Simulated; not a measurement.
# What other settings do to the phonons of SiPb (model cell, started as layered BN type)

Which inputs matter for the phonons of SiPb (model cell, started as layered BN type), and which break the run?

Main program and level: unnamed code; DFT PBEsol, scalar-relativistic, plane waves, PAW.

Most raw output is cut from this account.

The structure was built from a prototype and need not be the compound's stable phase.

### 1. The starting structure

The structure is hexagonal, space group P6_3/mmc (No. 194). The conventional cell has a = 4.784 Å, b = 4.784 Å, c = 5.798 Å, α = 90.00°, β = 90.00°, γ = 120.00°. Nearest to Pb lie 5 Si at 2.76 to 2.90 Å. Nearest to Si lie 5 Pb at 2.76 to 2.90 Å. Farther neighbours are not listed.

### 2. Zone-centre response

The cell comes from relaxations at this level that are not shown. The zone centre comes first: it holds the modes that light can see, as far as symmetry allows. No field response is asked, since the mesh shows no gap.

Input file input.yaml:

```yaml
crystal:
  lattice:
    - [4.7844966383, 3.1807e-06, 0.0]
    - [-2.3922510737, 4.1434940427, 0.0]
    - [0.0, 0.0, 5.7978855877]
  atoms:
    - { symbol: Pb, position: [0.3333333333, 0.6666666667, 0.25] }
    - { symbol: Pb, position: [0.6666666667, 0.3333333333, 0.75] }
    - { symbol: Si, position: [0.6666666667, 0.3333333333, 0.25] }
    - { symbol: Si, position: [0.3333333333, 0.6666666667, 0.75] }
kpoints:
  mp_grid: { grid: [12, 12, 8] }
hamiltonian:
  xc: pbesol
scf:
  occupations: { method: methfessel_paxton, width: 0.2 }
output:
  eigenvalues: true
phonons:
  method: dfpt
```

Run with:

```bash
dft run input.yaml --threads 4 --pin off --max-ram 7168MiB --backend cpu --events-out ev --progress --plain --runs-dir out
```

Wall time 44 s (4 threads of Intel Xeon 6975P-C (Granite Rapids), shared host); peak memory 3 GiB.

This step gave:

* volume per atom: 28.74 Å³
* gap on the k-mesh: 0 eV
* sum-rule residual before enforcement: 1.80e-5 eV/Å²
* point group: 6/mmm
* highest optical mode at the zone centre (no LO-TO term): 250.7 cm⁻¹
* lowest optical zone-centre mode: 27.59 cm⁻¹

Patterns of degenerate modes are one choice out of their space. Modes at Γ, with each element's share of the kinetic energy:

```
mode  frequency (cm⁻¹)  symmetry  Pb %  Si %
   1               0.0  acoustic    88    12
   2               0.0  acoustic    88    12
   3               0.0  acoustic    88    12
   4              27.6       B1g    88    12
   5              32.8       E2g    89    11
   6              32.8       E2g    89    11
   7             166.7       B1g    12    88
   8             176.9       A2u    12    88
   9             239.0       E1u    12    88
  10             239.0       E1u    12    88
  11             250.7       E2g    11    89
  12             250.7       E2g    11    89
```

Displacements in mode 4 (27.6 cm⁻¹), the largest set to 1:
```
Pb1  0.00  0.00 -0.99
Pb2  0.00  0.00  0.99
Si3  0.00  0.00  1.00
Si4  0.00  0.00 -1.00
```

Displacements in mode 11 (250.7 cm⁻¹), the largest set to 1:
```
Pb1  0.00 -0.13  0.00
Pb2  0.00  0.13  0.00
Si3  0.00  1.00  0.00
Si4  0.00 -1.00  0.00
```

Before it was imposed, the acoustic sum rule was missed by 1.8e-5 eV/Å². Small misses are needed for a sound result but don't prove that mesh and cutoff are converged. The lowest optical mode is real, 27.6 cm⁻¹.

### 3. Phonons on a q mesh

Stability and thermal properties need the whole zone. Linear response on a 3×3×2 q mesh gives force constants as far as a supercell of that size would.

Changes to input.yaml since step 2:

```diff
@@ -20 +20,9 @@
   method: dfpt
+  qmesh: [3, 3, 2]
+  temperatures: { t_max: 1000, t_step: 50 }
+  qpath:
+    path:
+      - [[0.0, 0.0, 0.0], [0.5, 0.0, 0.0], [0.33333333, 0.33333333, 0.0], [0.0, 0.0, 0.0], [0.0, 0.0, 0.5], [0.5, 0.0, 0.5], [0.33333333, 0.33333333, 0.5], [0.0, 0.0, 0.5]]
+      - [[0.5, 0.0, 0.5], [0.5, 0.0, 0.0]]
+      - [[0.33333333, 0.33333333, 0.5], [0.33333333, 0.33333333, 0.0]]
+    npoints: 10
```

It took 6 min on 4 threads; peak memory 4.2 GiB.

This step gave:

```
sum-rule residual before enforcement                    : 1.55e-5 eV/Å²
lowest frequency on the path                            : -10.95 cm⁻¹
highest frequency on the path or at a solved wavevector : 252.6 cm⁻¹
lowest mode on the q mesh (acoustic modes at Γ apart)   : 5.3 cm⁻¹
```

Frequencies (cm⁻¹) solved at each irreducible wavevector; negative means imaginary. Frequencies by wavevector, by row:

```
q in reciprocal lattice units  star  mode 1  mode 2  mode 3  mode 4  mode 10  mode 11  mode 12
                        0 0 0     1       0       0       0    27.6      239    250.7    250.7
                     0 0 -0.5     1     9.2     9.2     9.2     9.2    236.5    236.5    236.5
                   0 0.3333 0     6     5.3    24.7      28    35.3    230.2    235.6    242.1
                0 0.3333 -0.5     6    18.9    18.9    60.6    60.6    225.8    233.3    233.3
              0.3333 0.3333 0     2    27.2    37.5    37.5    42.9    202.6    237.7    252.6
           0.3333 0.3333 -0.5     2    40.1    40.1    63.6    63.6    206.3      247      247
```

Symmetry leaves 6 wavevectors to solve. The lowest mode among them, the acoustic zeros apart, lies at q = (0, 0.333, 0) and is real, 5.3 cm⁻¹. Between them the interpolated path dips to 11i cm⁻¹.

### 4. Test: Raman on, field off

The change under test: Raman on, field off. Against the base run the input also has no q mesh and a cap on SCF iterations.

input.yaml, the sections that differ from step 3:

```yaml
scf:
  occupations: { method: methfessel_paxton, width: 0.2 }
  max_iter: 70
phonons:
  method: dfpt
  raman: true
  dielectric: false
# crystal, kpoints, hamiltonian, output: as in step 3
```

Run time: 0.02 s. Hardware: 4 threads; peak memory 0.045 GiB.

The input was rejected at the start.

The program's message: “Error: invalid value for `phonons.raman`: set without dielectric: true under method: dfpt — Raman tensors are formed of the response to a field; remove raman, or set dielectric: true”

The fault put into the input: Raman tensors without the field response.

### 5. Test: coarser exchange-correlation grid

The change under test: coarser exchange-correlation grid. A coarse grid for exchange and correlation breaks translation symmetry slightly, which shows in the acoustic modes. Against the base run the input also has a 2×2×2 q mesh.

input.yaml, the sections that differ from step 4:

```yaml
scf:
  occupations: { method: methfessel_paxton, width: 0.2 }
phonons:
  method: dfpt
  qmesh: [2, 2, 2]
  temperatures: { t_max: 1000, t_step: 50 }
  qpath:
    path:
      - [[0.0, 0.0, 0.0], [0.5, 0.0, 0.0], [0.33333333, 0.33333333, 0.0], [0.0, 0.0, 0.0], [0.0, 0.0, 0.5], [0.5, 0.0, 0.5], [0.33333333, 0.33333333, 0.5], [0.0, 0.0, 0.5]]
      - [[0.5, 0.0, 0.5], [0.5, 0.0, 0.0]]
      - [[0.33333333, 0.33333333, 0.5], [0.33333333, 0.33333333, 0.0]]
    npoints: 10
basis:
  xc_grid: 1
# crystal, kpoints, hamiltonian, output: as in step 4
```

It took 3.4 min on 4 threads; peak memory 2.6 GiB; 13 min of CPU time.

This step gave:

```
sum-rule residual before enforcement                    : 4.63e-5 eV/Å²
lowest frequency on the path                            : -8.834 cm⁻¹
highest frequency on the path or at a solved wavevector : 250.7 cm⁻¹
lowest mode on the q mesh (acoustic modes at Γ apart)   : 9.24 cm⁻¹
```

Frequencies (cm⁻¹) solved at each irreducible wavevector; negative means imaginary. Frequencies by wavevector, by row:

```
q in reciprocal lattice units  star  mode 1  mode 2  mode 3  mode 4  mode 10  mode 11  mode 12
                        0 0 0     1       0       0       0    27.6      239    250.7    250.7
                     0 0 -0.5     1     9.2     9.2     9.2     9.2    236.5    236.5    236.5
                     0 -0.5 0     3      13    28.2    36.3    36.3    231.7    233.5    242.3
                  0 -0.5 -0.5     3    20.3    20.3    63.3    63.3      219    233.2    233.2
```

Patterns of degenerate modes are one choice out of their space. The modes at Γ (shares of kinetic energy by element, %):

(Unchanged from step 2.)

With coarser exchange-correlation grid the modes at Γ move by less than 0.1 cm⁻¹.

### 6. Test: symmetry off

The change under test: symmetry off. The result should not change, only the cost. Against the base run the input also has no q mesh.

input.yaml, the sections that differ from step 5:

```yaml
crystal:
  lattice:
    - [4.7844966383, 3.1807e-06, 0.0]
    - [-2.3922510737, 4.1434940427, 0.0]
    - [0.0, 0.0, 5.7978855877]
  atoms:
    - { symbol: Pb, position: [0.3333333333, 0.6666666667, 0.25] }
    - { symbol: Pb, position: [0.6666666667, 0.3333333333, 0.75] }
    - { symbol: Si, position: [0.6666666667, 0.3333333333, 0.25] }
    - { symbol: Si, position: [0.3333333333, 0.6666666667, 0.75] }
  symmetry: { detect: false }
phonons:
  method: dfpt
# kpoints, hamiltonian, scf, output: as in step 5
# basis: removed
```

Wall time 3.4 min (4 threads); peak memory 5 GiB.

Numbers from this step:

| Property | Result |
| --- | --- |
| sum-rule residual before enforcement | 1.97e-5 eV/Å² |

Patterns of degenerate modes are one choice out of their space. The modes at Γ (shares of kinetic energy by element, %):

(Unchanged from step 2.)

With symmetry off the modes at Γ move by less than 0.1 cm⁻¹.

### 7. Summary of results

```yaml
highest_optical_mode_at_the_zone_centre_no_lo_to_term_base: 251 cm⁻¹
lowest_optical_zone_centre_mode_base: 27.6 cm⁻¹
highest_optical_mode_at_the_zone_centre_no_lo_to_term_coarser_exchange_correlation_grid: 251 cm⁻¹
lowest_optical_zone_centre_mode_coarser_exchange_correlation_grid: 27.6 cm⁻¹
highest_optical_mode_at_the_zone_centre_no_lo_to_term_symmetry_off: 251 cm⁻¹
lowest_optical_zone_centre_mode_symmetry_off: 27.6 cm⁻¹
```

What this shows: With Raman on, field off the run was refused at the start: Raman tensors without the field response. With coarser exchange-correlation grid the modes at Γ move by less than 0.1 cm⁻¹. With symmetry off the modes at Γ move by less than 0.1 cm⁻¹. With no gap, or one that is small against the smearing, the frequencies hang on the k mesh and the smearing, most of all near Kohn anomalies. Spin-orbit coupling is left out, which can matter for the heavy elements here. The starting cell was built on a prototype and not taken from a measurement, so the phase need not exist. These are harmonic frequencies at zero temperature: anharmonic shifts, linewidths and thermal expansion are left out.

[Logs are printed without paths, hosts, clocks, repeated set-up lines and the standing remarks that a program may print on its own settings, such as how far it seeks lower states.]

[Hosts, paths, dates, database ids (printed as entryN), source tags and the programs' standing remarks are cut or masked in the printed files.]
